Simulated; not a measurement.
# Quasiparticle gap of WO2 (2H monolayer)

How far does one-shot GW move the PBEsol gap of WO2 (2H monolayer)?

Program: an electronic-structure code. Level of theory: PBEsol, then G0W0 on it, plane waves, PAW. Results are calculated unless marked as measured.

Most raw output is cut from this account.

In doubt: masses and optical values from hybrid runs of this build are listed as unsure (in some of the runs), which bears on the screening that GW takes from such a start.

## (1) Set-up

The cell holds 3 atoms: 1 W and 2 O. Its edges and angles: a = 2.808 Å, b = 2.808 Å, c = 28.100 Å, α = 90.0°, β = 90.0°, γ = 120.0°. Vacuum lies along c.

Structure file:

```cif
data_structure
_symmetry_space_group_name_H-M 'P 1'
_symmetry_Int_Tables_number 1
_cell_length_a 2.8080
_cell_length_b 2.8080
_cell_length_c 28.1000
_cell_angle_alpha 90.000
_cell_angle_beta 90.000
_cell_angle_gamma 120.000
_cell_volume 191.88
loop_
_atom_site_label
_atom_site_type_symbol
_atom_site_fract_x
_atom_site_fract_y
_atom_site_fract_z
_atom_site_occupancy
W1 W 0.33333 0.66667 0.50000 1
O2 O 0.66667 0.33333 0.54369 1
O3 O 0.66667 0.33333 0.45631 1
```

The structure was relaxed with PBEsol. The runs that relaxed it are not among those shown. Spin-orbit coupling is left out unless a step names it. The Coulomb interaction is cut off across the vacuum.

The logs state that the PAW files were generated under PBE.

## (2) The PBEsol band structure

Levels along a band path and on the mesh show where this functional puts the band edges.

This step: DFT, PBEsol, plane waves, PAW; PAW set soft_1.

Input file input.yaml:

```yaml
crystal:
  lattice:
    - [2.8079840141, 0.0, 0.0]
    - [-1.4039920071, 2.4317854897, 0.0]
    - [0.0, 0.0, 28.1]
  atoms:
    - { symbol: W, position: [0.3333333333, 0.6666666667, 0.5] }
    - { symbol: O, position: [0.6666666667, 0.3333333333, 0.543690874] }
    - { symbol: O, position: [0.6666666667, 0.3333333333, 0.456309126] }
  periodic: [true, true, false]
kpoints:
  mp_grid: { grid: [9, 9, 1] }
  band_path:
    path:
      - [0, 0, 0]
      - [0.5, 0, 0]
      - [0.3333333333333, 0.3333333333333, 0]
      - [0, 0, 0]
    npoints: 10
hamiltonian:
  xc: pbesol
  pseudopotentials: { kind: paw, paw: { folder: soft_1 }, xc_functional: pbe }
scf:
  occupations: { method: fermi_dirac, width: 0.02 }
  n_extra_bands: 5
output:
  eigenvalues: true
  write_density: true
  write_potential: true
  elf: true
  volumetric_format: npy
```

Command:

```console
$ dft run input.yaml --threads 4 --pin off --max-ram 17510MiB --backend cpu --events-out ev --progress --plain --runs-dir out
```

Elapsed: 5.5 s, on 4 threads of Arm Neoverse N1, shared host; peak memory 0.41 GiB.

This step gave:

* filled bands: 13
* gap: 1.434 eV
* valence top at: Γ
* conduction bottom at: K
* least direct gap: 1.961 eV
* cell height: 28.1 Å
* thickness between outer atoms: 2.455 Å
* ionisation potential (top face): 6.315 eV
* electron affinity (top face): 4.881 eV

Over mesh and path the gap is 1.434 eV, from k = Γ to k = (0.333, 0.333, 0.000). The least direct gap found is 1.961 eV, at k = Γ. The program's warnings for this run: xc potential rough in thin density.

The electronic bands at the labelled points (eV, zero at the top of the highest nominally filled band):

```csv
point,band 10,band 11,band 12,band 13,band 14,band 15,band 16,band 17
Γ,-4.60,-4.60,-3.63,0.00,1.96,1.96,2.93,3.00
halfway,-5.53,-5.02,-3.34,-1.64,2.44,2.82,2.96,4.30
M,-6.25,-4.08,-3.62,-1.48,3.36,3.76,3.82,5.34
halfway,-5.21,-4.63,-3.68,-1.76,2.36,4.15,4.40,5.24
K,-5.86,-4.52,-4.00,-1.63,1.43,4.59,4.72,5.20
halfway,-5.48,-4.83,-3.23,-1.99,2.51,3.11,3.13,4.54
Γ,-4.60,-4.60,-3.63,0.00,1.96,1.96,2.93,3.00
```

ELF in the ca plane at fractional y = 0.333, with atoms of O within 0.2 Å of it. It is the smooth field of the valence electrons, not physical close to the nuclei.

Values, 5 rows by 16 columns, each cell a mean:
```
0.00 0.00 0.00 0.00 0.00 0.04 0.50 0.77 0.31 0.55 0.76 0.25 0.01 0.00 0.00 0.00
0.00 0.00 0.00 0.00 0.00 0.08 0.68 0.60 0.41 0.55 0.75 0.39 0.01 0.00 0.00 0.00
0.00 0.00 0.00 0.00 0.00 0.04 0.50 0.77 0.31 0.55 0.76 0.25 0.01 0.00 0.00 0.00
0.00 0.00 0.00 0.00 0.00 0.00 0.08 0.25 0.31 0.22 0.21 0.02 0.00 0.00 0.00 0.00
0.00 0.00 0.00 0.00 0.00 0.00 0.08 0.25 0.31 0.22 0.21 0.02 0.00 0.00 0.00 0.00
```
Columns run along c (16.0 Å, from fractional 0.19 to 0.76 of the cell), rows up along a (2.8 Å). Atoms in or near the plane, at fractional coordinates: O at (0.54, 0.67), O at (0.46, 0.67).

Electrostatic potential energy in the ca plane at fractional y = 0.333, with atoms of O within 0.2 Å of it. With pseudopotentials it is smooth inside the atoms' cores, unlike the true potential.

Ten even steps from '0' (-41 eV) to '9' (0 eV), each cell a mean:
```
99999999999999999997446656546999999999999999
99999999999999999983004776101799999999999999
99999999999999999981002775000699999999999999
99999999999999999994005776101799999999999999
99999999999999999998656556657999999999999999
99999999999999999999875224689999999999999999
99999999999999999999874113689999999999999999
99999999999999999999875324689999999999999999
```
Columns run along c (16.0 Å, from fractional 0.19 to 0.76 of the cell; values clipped at the 3rd and 97th percentile), rows up along a (2.8 Å). Atoms in or near the plane, at fractional coordinates: O at (0.54, 0.67), O at (0.46, 0.67).

## (3) G0W0 on the 6×6×1 mesh

G0W0 replaces the xc potential by a self-energy built once from the orbitals of the start. Levels are corrected in the window of bands that the input names, at points of the mesh.

This step: G0W0 on PBEsol, plane waves, PAW; PAW set soft_1.

input.yaml, the sections that differ from step 2:

```yaml
kpoints:
  mp_grid: { grid: [6, 6, 1] }
scf:
  occupations: { method: fixed }
  convergence: { dr2_threshold: 1.0e-10 }
gw:
  n_empty_bands: 372
  ecut_chi: 90.0
  qp_bands: [v2, c2]
  qp_kpoints: band_edges
  screening: { model: contour_deformation }
# crystal, hamiltonian: as in step 2
# output: removed
```

The job ended after 3.5 min (4 threads; peak memory 2.5 GiB).

This step gave:

| Quantity | Value |
| --- | --- |
| bands summed | 385 |
| plane waves in the screening matrix | 367 |
| q-points in the mesh | 36 |
| G0W0 gap over the corrected points | 2.537 eV |
| k of the valence top | 0, 0, 0 |
| k of the conduction bottom | 0.3333, 0.3333, 0 |
| starting gap on the mesh | 1.434 eV |
| Z at the valence top | 0.7444 |
| Z at the conduction bottom | 0.7502 |
| least direct G0W0 gap over the corrected points | 3.174 eV |

Over 6 of 7 irreducible mesh points the G0W0 gap is 2.537 eV, from k = Γ to k = (0.333, 0.333, 0.000). The PBEsol gap of this run on the mesh is 1.434 eV. The two states that bound the G0W0 gap lie that far apart at the start, so the correction of the gap is 2.537 − 1.434 = +1.103 eV. The start of this run differs from the step before in mesh (9×9×1 and 6×6×1).

Labels follow the order of the start: v1 is the top filled band, c1 the lowest empty one; levels that stay degenerate share a row, the window can cut a multiplet, doubted levels are not marked in this list, bands outside the window were not corrected, and the list may be a part of the corrected levels. Levels before and after the correction, in eV, zero at the valence-band top of each column:

```csv
,conduction bottom,valence top
Kohn-Sham,1.43,0.00
G0W0,2.54,0.00
```

```csv
,level,occupation,energy (eV)
Kohn-Sham,Γ v2,2,-3.632
Kohn-Sham,Γ v1,2,0.000
Kohn-Sham,Γ c1-c2,0,1.962
Kohn-Sham,(0.333 0.333 0) v2,2,-4.000
Kohn-Sham,(0.333 0.333 0) v1,2,-1.633
Kohn-Sham,(0.333 0.333 0) c1,0,1.434
Kohn-Sham,(0.333 0.333 0) c2,0,4.594
G0W0,Γ v2,2,-3.946
G0W0,Γ v1,2,0.000
G0W0,Γ c1-c2,0,3.174
G0W0,(0.333 0.333 0) v2,2,-4.272
G0W0,(0.333 0.333 0) v1,2,-1.646
G0W0,(0.333 0.333 0) c1,0,2.537
G0W0,(0.333 0.333 0) c2,0,5.861
```

The parts of the quasiparticle energy for the two states that bound the G0W0 gap, in eV on the run's own scale (QP = start + Σx + Σc − Vxc, with Σc at the quasiparticle energy):

```csv
edge,k,band,start,Σx,Σc,Vxc,Z,QP
valence top,Γ,13,−6.317,−21.955,1.335,−20.429,0.744,−6.507
conduction bottom,"(0.333, 0.333, 0.000)",14,−4.883,−17.366,−3.586,−21.866,0.750,−3.970
```

## (4) Spin-orbit coupling in PBEsol

This run has two-component orbitals with spin-orbit coupling.

This step: DFT, PBEsol with spin-orbit coupling, plane waves, PAW; PAW set soft_1.

Input file input.yaml:

```yaml
crystal:
  lattice:
    - [2.8079840141, 0.0, 0.0]
    - [-1.4039920071, 2.4317854897, 0.0]
    - [0.0, 0.0, 28.1]
  atoms:
    - { symbol: W, position: [0.3333333333, 0.6666666667, 0.5] }
    - { symbol: O, position: [0.6666666667, 0.3333333333, 0.543690874] }
    - { symbol: O, position: [0.6666666667, 0.3333333333, 0.456309126] }
  periodic: [true, true, false]
kpoints:
  mp_grid: { grid: [9, 9, 1] }
  band_path:
    path:
      - [0, 0, 0]
      - [0.5, 0, 0]
      - [0.3333333333333, 0.3333333333333, 0]
      - [0, 0, 0]
    npoints: 10
hamiltonian:
  xc: pbesol
  pseudopotentials: { kind: paw_fr, paw: { folder: soft_1 }, xc_functional: pbe }
scf:
  occupations: { method: fixed }
  n_extra_bands: 10
magnetization:
  noncollinear: true
  spin_orbit: true
output:
  eigenvalues: true
```

The job ended after 30 s (4 threads; peak memory 0.84 GiB).

This step gave:

```
filled bands                    : 26
gap                             : 1.419 eV
valence top at                  : Γ
conduction bottom at            : K
least direct gap                : 1.757 eV
cell height                     : 28.1 Å
thickness between outer atoms   : 2.455 Å
ionisation potential (top face) : 6.325 eV
electron affinity (top face)    : 4.906 eV
```

Over mesh and path the gap is 1.419 eV, from k = Γ to k = (0.333, 0.333, 0.000). The least direct gap found is 1.757 eV, at k = Γ. PBEsol+SOC against PBEsol: 1.419 − 1.434 = −0.015 eV, with the same mesh, set of files (read in its fully relativistic form for the spin-orbit run) and cutoff, and both edges at the same k points.

## (5) The runs together

Each gap is the least one over the points named; times are wall times on shared hosts, not benchmarks. A G0W0 time includes the run's own self-consistent start. Rows marked * are further runs, not shown as steps, whose inputs differ from the G0W0 step on the same start in the columns given; solver thresholds can differ too.

```csv
level,mesh,"files, cutoff","bands summed, screening",points,gap (eV),valence top,conduction bottom,least direct gap (eV),time
PBEsol,9×9×1,"soft_1 PAW, 420 eV",-,mesh and path,1.434,Γ,"(0.333, 0.333, 0.000)",1.961,5.5 s
PBEsol+SOC,9×9×1,"soft_1 PAW, 420 eV",-,mesh and path,1.419,Γ,"(0.333, 0.333, 0.000)",1.757,30 s
G0W0@PBEsol*,6×6×1,"soft_1 PAW, 420 eV","74, 27 eV",6 of 7 irreducible mesh points,2.751,Γ,"(0.333, 0.333, 0.000)",3.162,16 s
G0W0@PBEsol*,6×6×1,"soft_1 PAW, 420 eV","185, 54 eV",6 of 7 irreducible mesh points,2.562,Γ,"(0.333, 0.333, 0.000)",3.162,54 s
G0W0@PBEsol,6×6×1,"soft_1 PAW, 420 eV","385, 90 eV",6 of 7 irreducible mesh points,2.537,Γ,"(0.333, 0.333, 0.000)",3.174,3.5 min
G0W0@PBEsol*,6×6×1,"soft_1 PAW, 420 eV","696, 135 eV",6 of 7 irreducible mesh points,2.559,Γ,"(0.333, 0.333, 0.000)",3.185,14 min
G0W0@PBEsol*,9×9×1,"soft_1 PAW, 420 eV","185, 54 eV",8 of 12 irreducible mesh points,2.570,Γ,"(0.333, 0.333, 0.000)",3.173,2.6 min
G0W0@PBEsol*,3×3×1,"soft_1 PAW, 420 eV","185, 54 eV",all 3 irreducible mesh points,2.290,Γ,"(0.333, 0.333, 0.000)",2.866,15 s
```

## (6) Summary of results

* PBEsol gap over mesh and path: 1.434 eV, from k = Γ to k = (0.333, 0.333, 0.000)
* G0W0@PBEsol gap over 6 of 7 irreducible mesh points: 2.537 eV, from k = Γ to k = (0.333, 0.333, 0.000)
* PBEsol+SOC gap over mesh and path: 1.419 eV
* GW settings: 6×6×1 mesh, 372 empty bands, screening to 90 eV, PAW set soft_1 files
* known limits: finite bands, screening cutoff and k mesh; no spin-orbit coupling in G0W0; screening cutoff under 40 eV in some runs; crude mesh

Over 6 of 7 irreducible mesh points the G0W0 gap is 2.537 eV, from k = Γ to k = (0.333, 0.333, 0.000). The PBEsol gap of this run on the mesh is 1.434 eV. The two states that bound the G0W0 gap lie that far apart at the start, so the correction of the gap is 2.537 − 1.434 = +1.103 eV. The valence state moves by −6.507 − (−6.317) = −0.190 eV and the conduction state by −3.970 − (−4.883) = +0.913 eV, on the run's own scale; with 74 bands the edge states move by +0.188 and +1.504 eV, so the split between the edges depends on the bands and cutoff. Both edges that PBEsol shows over mesh and path lie at k points where levels were corrected. Levels at other points were not corrected, so a lower G0W0 gap elsewhere in the zone is not ruled out. From 74 bands and 27 eV to 696 bands and 135 eV the gap moves by 2.559 − 2.751 = −0.192 eV (rung by rung 2.751, 2.562, 2.537, 2.559 eV); bands and screening cutoff rise together, so their parts are not told apart. The gap turns back along the series (2.751, 2.562, 2.537, 2.559 eV), so no line is drawn and the limit is not known. With the 9×9×1 mesh in place of the 6×6×1 mesh and all else as in the G0W0@PBEsol row with 185 bands, the gap differs by 2.570 − 2.562 = +0.008 eV, and that of the start by 1.434 − 1.434 = +0.000 eV. With the 3×3×1 mesh in place of the 6×6×1 mesh and all else as in the G0W0@PBEsol row with 185 bands, the gap differs by 2.290 − 2.562 = −0.272 eV, and that of the start by 1.428 − 1.434 = −0.006 eV. G0W0 on other starts in this series, not shown as steps and not all at these settings: 2.829 eV on HSE06 (6×6×1, soft_1 PAW, 185 bands, 54 eV). PBEsol+SOC against PBEsol: 1.419 − 1.434 = −0.015 eV, with the same mesh, set of files (read in its fully relativistic form for the spin-orbit run) and cutoff, and both edges at the same k points. What spin-orbit coupling does to the G0W0 levels was not computed, so no sum with the G0W0 gap is formed. The G0W0 runs are scalar-relativistic. G0W0 is shown with one set of atomic data (soft_1 PAW), so the error from the files is not known here. A screening cutoff under 40 eV is crude: G0W0@PBEsol with 74 bands at 27 eV. The 3×3×1 mesh is crude for this cell: the images of its supercell lie only 8 Å apart.

[Paths, hosts, dates, memory and timing lines, banners, echoed tables and standing remarks are left out of the program output.]

[Logs are printed without paths, hosts, clocks, repeated set-up lines and the standing remarks that a program may print on its own settings, such as how far it seeks lower states.]

[Runs of the session that timed out or met a known fault of the program may be left out.]

[Cells called generated may have been cut or substituted from an entry of the Crystallography Open Database or the Materials Project.]

[Hosts, paths, dates, database ids (printed as entryN), source tags and the programs' standing remarks are cut or masked in the printed files.]
